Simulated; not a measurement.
# From PBE to G0W0: BiTeBr (2H monolayer (Janus)), part 2 of 2

How far does one-shot GW move the PBE gap of BiTeBr (2H monolayer (Janus))?

PBE, then G0W0 on it, plane waves, PAW. Known limits of the many-body steps: finite bands, screening cutoff and k mesh; no spin-orbit coupling in G0W0; screening cutoff under 40 eV in some runs.

So far. Step 3 (Bands along the symmetry lines): Over mesh and path the gap is 1.859 eV, from k = Γ to k = (0.333, 0.333, 0.000). The least direct gap found is 2.244 eV, at k = Γ. The program's warnings for this run: xc potential rough in thin density.

In doubt: masses and optical values from hybrid runs of this build are listed as unsure (in some of the runs), which bears on the screening that GW takes from such a start.

## 4. The quasiparticle correction

G0W0 replaces the xc potential by a self-energy built once from the orbitals of the start. Levels are corrected in the window of bands that the input names, at points of the mesh.

This step: G0W0 on PBE, plane waves, PAW.

input.yaml reads:

```yaml
crystal:
  lattice:
    - [4.2283714997, 0.0, 0.0]
    - [-2.1141857498, 3.6618771354, 0.0]
    - [0.0, 0.0, 30.9]
  atoms:
    - { symbol: Bi, position: [0.3333333333, 0.6666666667, 0.5025204869] }
    - { symbol: Te, position: [0.6666666667, 0.3333333333, 0.5623106309] }
    - { symbol: Br, position: [0.6666666667, 0.3333333333, 0.4376893691] }
  periodic: [true, true, false]
kpoints:
  mp_grid: { grid: [6, 6, 1] }
hamiltonian:
  xc: pbe
scf:
  occupations: { method: fixed }
  convergence: { dr2_threshold: 1.0e-10 }
gw:
  n_empty_bands: 636
  ecut_chi: 70.0
  qp_bands: [v2, c2]
  qp_kpoints: band_edges
  screening: { model: contour_deformation }
```

Command:

```console
$ dft run input.yaml --threads 8 --pin off --max-ram 13824MiB --backend cpu --events-out ev --progress --plain --runs-dir out
```

Numbers of over 12 decimals in the logs are rounded to 6 here.

Log:

```text
[...]
Crystal: 3 atoms, lattice volume = 478.449 Å³
Basis set: ecut = 420 eV, 9301 PW (Γ)
Bands: 23, of which v1, the nominal top of the filled ones, is band 19 counted from 1 (18 counted from 0)
Symmetry: 6 space group operations
[...]
k-points: 7 of 36 (time reversal used)
[...]
SCF iter   1: F=—  HF=-22160.836568 eV  |F-HF|=—  |Δ(HF+E_count)|=         —  Δρ=1.26e-3  dr2=1.02e-1  ethr=1.77e-3  ⟨swp⟩=7.6  Hψ=800  notcnv=0  defer=11
[...]
SCF iter  11: F=-22160.831266 eV  HF=-22160.831266 eV  |F-HF|=6.55e-11  |Δ(HF+E_count)|=  3.64e-12  Δρ=5.16e-8  dr2=3.29e-11  ethr=1.00e-12  ⟨swp⟩=18.9  Hψ=1229  notcnv=0
SCF 1 converged in 11 iterations: F = -22160.831266 eV  dr2 = 3.29e-11
[...]
G₀W₀ screening: q 1/7
[... further progress lines ...]
SCF converged after 11 iterations
Free energy (F): -22160.831266 eV
[...]
Internal energy: -22160.831266 eV  (E = F + TS)
E sigma→0 (E₀):  -22160.831266 eV
Fermi energy:    -6.248026 eV
[...]
--- Band table (eV; the first three rows and the last of 7) ---
  k-point 0: bands = [... 15 lower, -7.3930, -6.9203, -6.2480, -6.2480, -4.0037, -3.7696, -3.7696, -1.1009]
  k-point 1: bands = [... 15 lower, -7.6351, -7.0850, -6.5112, -6.4436, -4.1674, -3.4179, -3.1018, -0.8061]
  k-point 2: bands = [... 15 lower, -8.0805, -7.2168, -6.8371, -6.8096, -4.2414, -3.0930, -3.0382, -0.3309]
  k-point 6: bands = [... 15 lower, -9.0842, -7.9282, -6.8786, -6.7134, -4.3892, -2.4792, -2.4638, 1.0648]
--- G₀W₀: contour deformation, 6 samples at zero and on the imaginary axis and 2 off it, 36 q-points, 636 empty bands' worth ---
  eigenvalues of the whole cell's RPA ε∞ on this k-mesh (on a slab, of 1 + 4πα/V) = 1.1839, 2.9565, 2.9565; static W/v taken at q = 0 is 0.535519
  gw.qp_kpoints: band_edges: 7 of 7 stored k-points solved, in 1 pass; an edge of the gap read off the rows below is read off those points alone
    ik  band        ε_KS         Σx   Σc(E_QP)       V_xc       Z   E_QP_lin       E_QP  E_QP is
     0    18     -6.2480   -16.0898     1.1664   -14.3971  0.7226    -6.7831    -6.7743  root
     0    19     -6.2480   -16.0898     1.1664   -14.3971  0.7226    -6.7831    -6.7743  root
     0    20     -4.0037    -9.5098    -2.9407   -12.9175  0.7542    -3.5307    -3.5367  root
     0    21     -3.7696    -9.8763    -3.0607   -13.4114  0.7356    -3.2880    -3.2952  root
     1    18     -6.5112   -16.4366     1.4530   -14.4326  0.7143    -7.0730    -7.0621  root
     1    19     -6.4436   -16.2265     1.2343   -14.4774  0.7181    -6.9675    -6.9583  root
     1    20     -4.1674    -9.3686    -2.8591   -12.6366  0.7455    -3.7538    -3.7585  root
     1    21     -3.4179   -10.1636    -3.1851   -13.8483  0.7257    -2.9090    -2.9184  root
     2    18     -6.8371   -16.9891     1.8524   -14.5536  0.7017    -7.4343    -7.4202  root
     2    19     -6.8096   -16.0522     1.6367   -13.8356  0.7049    -7.4034    -7.3895  root
     2    20     -4.2414    -9.2884    -2.7698   -12.4296  0.7447    -3.8663    -3.8700  root
     2    21     -3.0930   -10.1958    -3.3193   -14.0299  0.7153    -2.5661    -2.5782  root
     3    18     -6.9585   -17.1402     1.9778   -14.5691  0.6972    -7.5672    -7.5518  root
     3    19     -6.7709   -16.8766     1.9758   -14.2942  0.6976    -7.3937    -7.3775  root
     3    20     -4.2064    -8.6601    -2.9042   -11.9172  0.7456    -3.8501    -3.8535  root
     3    21     -3.4293    -8.9809    -3.0521   -12.4757  0.7407    -2.9802    -2.9866  root
     4    18     -6.9908   -17.2267     2.1749   -14.4375  0.6909    -7.6229    -7.6050  root
     4    19     -6.4245   -16.5427     1.3355   -14.6865  0.7159    -6.9546    -6.9451  root
     4    20     -3.7593    -9.3655    -3.0022   -12.7944  0.7383    -3.3267    -3.3326  root
     4    21     -3.6267    -9.6931    -3.0880   -13.2473  0.7303    -3.1531    -3.1606  root
     5    18     -6.9539   -17.0907     1.9651   -14.5400  0.6957    -7.5550    -7.5395  root
     5    19     -6.7267   -16.7216     1.8170   -14.3169  0.7020    -7.3288    -7.3144  root
     5    20     -4.0395    -9.2568    -2.8880   -12.5485  0.7352    -3.6308    -3.6358  root
     5    21     -3.1676    -9.5070    -3.2633   -13.2462  0.7275    -2.6822    -2.6918  root
     6    18     -6.8786   -16.8791     1.7638   -14.5525  0.7014    -7.4548    -7.4414  root
     6    19     -6.7134   -17.3522     2.1010   -14.6422  0.6958    -7.3388    -7.3224  root
     6    20     -4.3892    -9.0938    -2.7350   -12.2113  0.7390    -4.0026    -4.0067  root
     6    21     -2.4792    -9.9891    -3.4127   -13.9203  0.7096    -1.9475    -1.9607  root
```

Wall time 4.7 min (8 threads of Arm Neoverse V2, shared host); peak memory 11 GiB; 35 min of CPU time.

This step gave:

```
bands summed                                    : 655
plane waves in the screening matrix             : 613
q-points in the mesh                            : 36
G0W0 gap over the corrected points              : 2.768 eV
k of the valence top                            : 0, 0, 0
k of the conduction bottom                      : 0.3333, 0.3333, 0
starting gap on the mesh                        : 1.859 eV
Z at the valence top                            : 0.7226
Z at the conduction bottom                      : 0.7390
least direct G0W0 gap over the corrected points : 3.200 eV
```

Over all 7 irreducible mesh points the G0W0 gap is 2.768 eV, from k = Γ to k = (0.333, 0.333, 0.000). The PBE gap of this run on the mesh is 1.859 eV. The two states that bound the G0W0 gap lie that far apart at the start, so the correction of the gap is 2.768 − 1.859 = +0.909 eV.

Labels follow the order of the start: v1 is the top filled band, c1 the lowest empty one; levels that stay degenerate share a row, the window can cut a multiplet, doubted levels are not marked in this list, bands outside the window were not corrected, and the list may be a part of the corrected levels. Levels before and after the correction, in eV, zero at the valence-band top of each column:

```csv
,conduction bottom,valence top
Kohn-Sham,1.86,0.00
G0W0,2.77,0.00
```

```csv
,level,occupation,energy (eV)
Kohn-Sham,Γ v2-v1,2,0.000
Kohn-Sham,Γ c1,0,2.244
Kohn-Sham,Γ c2,0,2.478
Kohn-Sham,(0.333 0.333 0) v2,2,-0.631
Kohn-Sham,(0.333 0.333 0) v1,2,-0.465
Kohn-Sham,(0.333 0.333 0) c1,0,1.859
Kohn-Sham,(0.333 0.333 0) c2,0,3.769
G0W0,Γ v2-v1,2,0.000
G0W0,Γ c1,0,3.238
G0W0,Γ c2,0,3.479
G0W0,(0.333 0.333 0) v2,2,-0.667
G0W0,(0.333 0.333 0) v1,2,-0.548
G0W0,(0.333 0.333 0) c1,0,2.768
G0W0,(0.333 0.333 0) c2,0,4.814
```

The parts of the quasiparticle energy for the two states that bound the G0W0 gap, in eV on the run's own scale (QP = start + Σx + Σc − Vxc, with Σc at the quasiparticle energy):

```csv
edge,k,band,start,Σx,Σc,Vxc,Z,QP
valence top,Γ,18,−6.248,−16.090,1.166,−14.397,0.723,−6.774
conduction bottom,"(0.333, 0.333, 0.000)",20,−4.389,−9.094,−2.735,−12.211,0.739,−4.007
```

## 5. Spin-orbit coupling

This run has two-component orbitals with spin-orbit coupling.

This step: DFT, PBE with spin-orbit coupling, plane waves, PAW.

input.yaml, the sections that differ from step 4:

```yaml
kpoints:
  mp_grid: { grid: [6, 6, 1] }
  band_path:
    path:
      - [0, 0, 0]
      - [0.5, 0, 0]
      - [0.3333333333333, 0.3333333333333, 0]
      - [0, 0, 0]
    npoints: 10
scf:
  occupations: { method: fixed }
  n_extra_bands: 10
magnetization:
  noncollinear: true
  spin_orbit: true
output:
  eigenvalues: true
  forces: true
  stress: true
# crystal, hamiltonian: as in step 4
# gw: removed
```

Log:

```text
[...]
non-collinear run that drives no moment, with spin-orbit: no starting moment large enough to seed its density (crystal.atoms[].spin), no starting occupations that ask for one, no magnetisation constraint and no magnetic field, so the semilocal B_xc is pinned to zero
Crystal: 3 atoms, lattice volume = 478.449 Å³
Basis set: ecut = 420 eV, 9301 PW (Γ), exchange–correlation on 60×60×432 points (8 copies of the dense FFT grid, shifted against one another)
Bands: 48, of which v1, the nominal top of the filled ones, is band 38 counted from 1 (37 counted from 0)
Symmetry: 6 space group operations + 6 with time reversal
[...]
k-points: 7 of 36 (time reversal used)
Projection manifold: j_resolved (fully-relativistic pseudo-atomic orbitals)
[...]
SCF iter   1: F=—  HF=-22206.034991 eV  |F-HF|=—  |Δ(HF+E_count)|=         —  Δρ=1.04e-2  dr2=1.94e0  dr2_m=0.00e0 (ungated)  ethr=3.10e-3  |M|=0.00e0 ∫|m|=0.00e0 μB  |m|>n=0.0e0 m-floor=0.0e0 τ_xc=0.0e0  β_m=0.30  ⟨swp⟩=7.7  Hψ=1454  notcnv=0  defer=38
[...]
spin=Noncollinear: Resta preconditioning applied to the charge; magnetization (m_x, m_y, m_z) channels mix plain (no charge-response kernel on spin).
SCF iter   2: F=—  HF=-22205.660928 eV  |F-HF|=—  |Δ(HF+E_count)|=   3.74e-1  Δρ=5.93e-3  dr2=6.47e-1  dr2_m=0.00e0 (ungated)  ethr=3.10e-3  |M|=0.00e0 ∫|m|=0.00e0 μB  |m|>n=0.0e0 m-floor=0.0e0 τ_xc=0.0e0  β_m=0.31  ⟨swp⟩=3.7  Hψ=574  notcnv=0  defer=42
[...]
SCF iter  10: F=-22205.591886 eV  HF=-22205.591886 eV  |F-HF|=4.00e-11  |Δ(HF+E_count)|=   3.77e-8  Δρ=1.96e-6  dr2=1.54e-8  dr2_m=0.00e0 (ungated)  ethr=2.63e-10  |M|=0.00e0 ∫|m|=0.00e0 μB  |m|>n=0.0e0 m-floor=0.0e0 τ_xc=0.0e0  ⟨swp⟩=35.0  Hψ=3277  notcnv=0
SCF 1 converged in 10 iterations: F = -22205.591886 eV  dr2 = 1.54e-8
[...]
SCF converged after 10 iterations
Magnetization: |M| = 0.0000 μB,  M = (+0.0000, +0.0000, +0.0000) μB
Absolute magnetization: 0.0000 μB (∫|m|)
  site 0: m = (+0.0000, +0.0000, +0.0000) μB, |m| = 0.0000 μB  (R = 1.26 Å)
  site 1: m = (+0.0000, +0.0000, +0.0000) μB, |m| = 0.0000 μB  (R = 1.26 Å)
  site 2: m = (+0.0000, +0.0000, +0.0000) μB, |m| = 0.0000 μB  (R = 1.30 Å)
Free energy (F): -22205.591886 eV
[...]
Internal energy: -22205.591886 eV  (E = F + TS)
E sigma→0 (E₀):  -22205.591886 eV
Fermi energy:    -5.907082 eV
[...]
--- Forces (eV/Å), atoms counted from 1 ---
  atom   1  Bi     0.00000000     0.00000000    -0.09683042
  atom   2  Te    -0.00000000     0.00000000     0.12880186
  atom   3  Br    -0.00000000     0.00000000    -0.03193139
  max |Σ_I F_I| component: 4.00e-5 eV/Å
--- 2D stress c σ (N/m, compression-positive) ---
        0.255765       0.000000       0.000000
       -0.000000       0.255765       0.000000
        0.000000       0.000000       0.000000
  P = ½ c Tr σ = 0.2558 N/m
--- Band table (eV; the first three rows and the last of 7) ---
  k-point 0: bands = [... 34 lower, -6.3649, -6.3649, -5.9071, -5.9071, -5.0942, -5.0942, -3.3834, -3.3834, ... 6 higher]
  k-point 1: bands = [... 34 lower, -6.7014, -6.5847, -6.2653, -6.2541, -4.7529, -4.5569, -3.4071, -3.1703, ... 6 higher]
  k-point 2: bands = [... 34 lower, -6.9704, -6.8737, -6.6805, -6.6068, -4.6389, -4.2622, -3.5218, -3.1740, ... 6 higher]
  k-point 6: bands = [... 34 lower, -7.1884, -6.6846, -6.6637, -6.6087, -4.7251, -4.1489, -3.4558, -2.2801, ... 6 higher]
  ° read free of the cell's end (the report's vacuum.weakly_bound_levels)
```

Run time: 20 s. Hardware: 8 threads; peak memory 2.6 GiB; 2.5 min of CPU time.

This step gave:

```yaml
filled_bands: 38
gap: 0.8129 eV
valence_top_at: Γ
conduction_bottom_at: Γ
least_direct_gap: 0.8129 eV
cell_height: 30.90 Å
thickness_between_outer_atoms: 3.851 Å
ionisation_potential_top_face: 5.240 eV
electron_affinity_top_face: 4.427 eV
```

Over mesh and path the gap is 0.813 eV, direct, at k = Γ. PBE+SOC against PBE: 0.813 − 1.859 = −1.046 eV. Mesh, set of files and cutoff are the same, but the conduction bottom lies at another k point, so this need not be the shift of one pair of states.

## 6. The runs together

Each gap is the least one over the points named; times are wall times on shared hosts, not benchmarks. A G0W0 time includes the run's own self-consistent start. Rows marked * are further runs, not shown as steps, whose inputs differ from the G0W0 step on the same start in the columns given; solver thresholds can differ too.

```csv
level,mesh,"files, cutoff","bands summed, screening",points,gap (eV),valence top,conduction bottom,least direct gap (eV),time
PBE,6×6×1,"soft_2 PAW, 420 eV",-,mesh and path,1.859,Γ,"(0.333, 0.333, 0.000)",2.244,3.3 s
PBE+SOC,6×6×1,"soft_2 PAW, 420 eV",-,mesh and path,0.813,Γ,Γ,0.813,20 s
G0W0@PBE*,6×6×1,"soft_2 PAW, 420 eV","123, 21 eV",all 7 irreducible mesh points,2.597,Γ,"(0.333, 0.333, 0.000)",3.108,16 s
G0W0@PBE*,6×6×1,"soft_2 PAW, 420 eV","314, 42 eV",all 7 irreducible mesh points,2.679,Γ,"(0.333, 0.333, 0.000)",3.153,61 s
G0W0@PBE,6×6×1,"soft_2 PAW, 420 eV","655, 70 eV",all 7 irreducible mesh points,2.768,Γ,"(0.333, 0.333, 0.000)",3.200,4.7 min
G0W0@PBE*,6×6×1,"soft_2 PAW, 420 eV","1187, 105 eV",all 7 irreducible mesh points,2.802,Γ,"(0.333, 0.333, 0.000)",3.222,24 min
G0W0@PBE*,3×3×1,"soft_2 PAW, 420 eV","314, 42 eV",all 3 irreducible mesh points,2.462,Γ,"(0.333, 0.333, 0.000)",2.965,21 s
```

## 7. Summary of results

```json
{
 "PBE gap over mesh and path": "1.859 eV, from k = Γ to k = (0.333, 0.333, 0.000)",
 "G0W0@PBE gap over all 7 irreducible mesh points": "2.768 eV, from k = Γ to k = (0.333, 0.333, 0.000)",
 "PBE+SOC gap over mesh and path": "0.813 eV",
 "estimated limit in bands and cutoff, on this mesh": "2.844 eV",
 "GW settings": "6×6×1 mesh, 636 empty bands, screening to 70 eV",
 "known limits": "finite bands, screening cutoff and k mesh; no spin-orbit coupling in G0W0; screening cutoff under 40 eV in some runs"
}
```

What this shows: Over all 7 irreducible mesh points the G0W0 gap is 2.768 eV, from k = Γ to k = (0.333, 0.333, 0.000). The PBE gap of this run on the mesh is 1.859 eV. The two states that bound the G0W0 gap lie that far apart at the start, so the correction of the gap is 2.768 − 1.859 = +0.909 eV. The valence state moves by −6.774 − (−6.248) = −0.526 eV and the conduction state by −4.007 − (−4.389) = +0.382 eV, on the run's own scale; with 123 bands the edge states move by +0.025 and +0.763 eV, so the split between the edges depends on the bands and cutoff. Both edges that PBE shows over mesh and path lie at k points where levels were corrected. Levels at other points were not corrected, so a lower G0W0 gap elsewhere in the zone is not ruled out. From 123 bands and 21 eV to 1187 bands and 105 eV the gap moves by 2.802 − 2.597 = +0.205 eV (rung by rung 2.597, 2.679, 2.768, 2.802 eV); bands and screening cutoff rise together, so their parts are not told apart. A line in one over the bands through the two highest rungs gives 2.802 + (2.802 − 2.768) × 655 / (1187 − 655) = 2.844 eV, and through the pair below 2.768 + (2.768 − 2.679) × 314 / (655 − 314) = 2.850 eV. The two agree within 0.03 eV and the same two states bound the gap in each rung, so 2.844 eV is taken as an estimate of the limit on this mesh. With the 3×3×1 mesh in place of the 6×6×1 mesh and all else as in the G0W0@PBE row with 314 bands, the gap differs by 2.462 − 2.679 = −0.217 eV, and that of the start by 1.844 − 1.859 = −0.015 eV. G0W0 on other starts in this series, not shown as steps and not all at these settings: 3.014 eV on HSE06 (6×6×1, soft_2 PAW, 314 bands, 42 eV). PBE+SOC against PBE: 0.813 − 1.859 = −1.046 eV. Mesh, set of files and cutoff are the same, but the conduction bottom lies at another k point, so this need not be the shift of one pair of states. What spin-orbit coupling does to the G0W0 levels was not computed, so no sum with the G0W0 gap is formed. The G0W0 runs are scalar-relativistic. G0W0 is shown with one set of atomic data (soft_2 PAW), so the error from the files is not known here. A screening cutoff under 40 eV is crude: G0W0@PBE with 123 bands at 21 eV.

[Paths, hosts, dates, memory and timing lines, banners, echoed tables and standing remarks are left out of the program output.]

[Logs are printed without paths, hosts, clocks, repeated set-up lines and the standing remarks that a program may print on its own settings, such as how far it seeks lower states.]

[Runs of the session that timed out or met a known fault of the program may be left out.]

[Cells called generated may have been cut or substituted from an entry of the Crystallography Open Database or the Materials Project.]

[Hosts, paths, dates, database ids (printed as entryN), source tags and the programs' standing remarks are cut or masked in the printed files.]
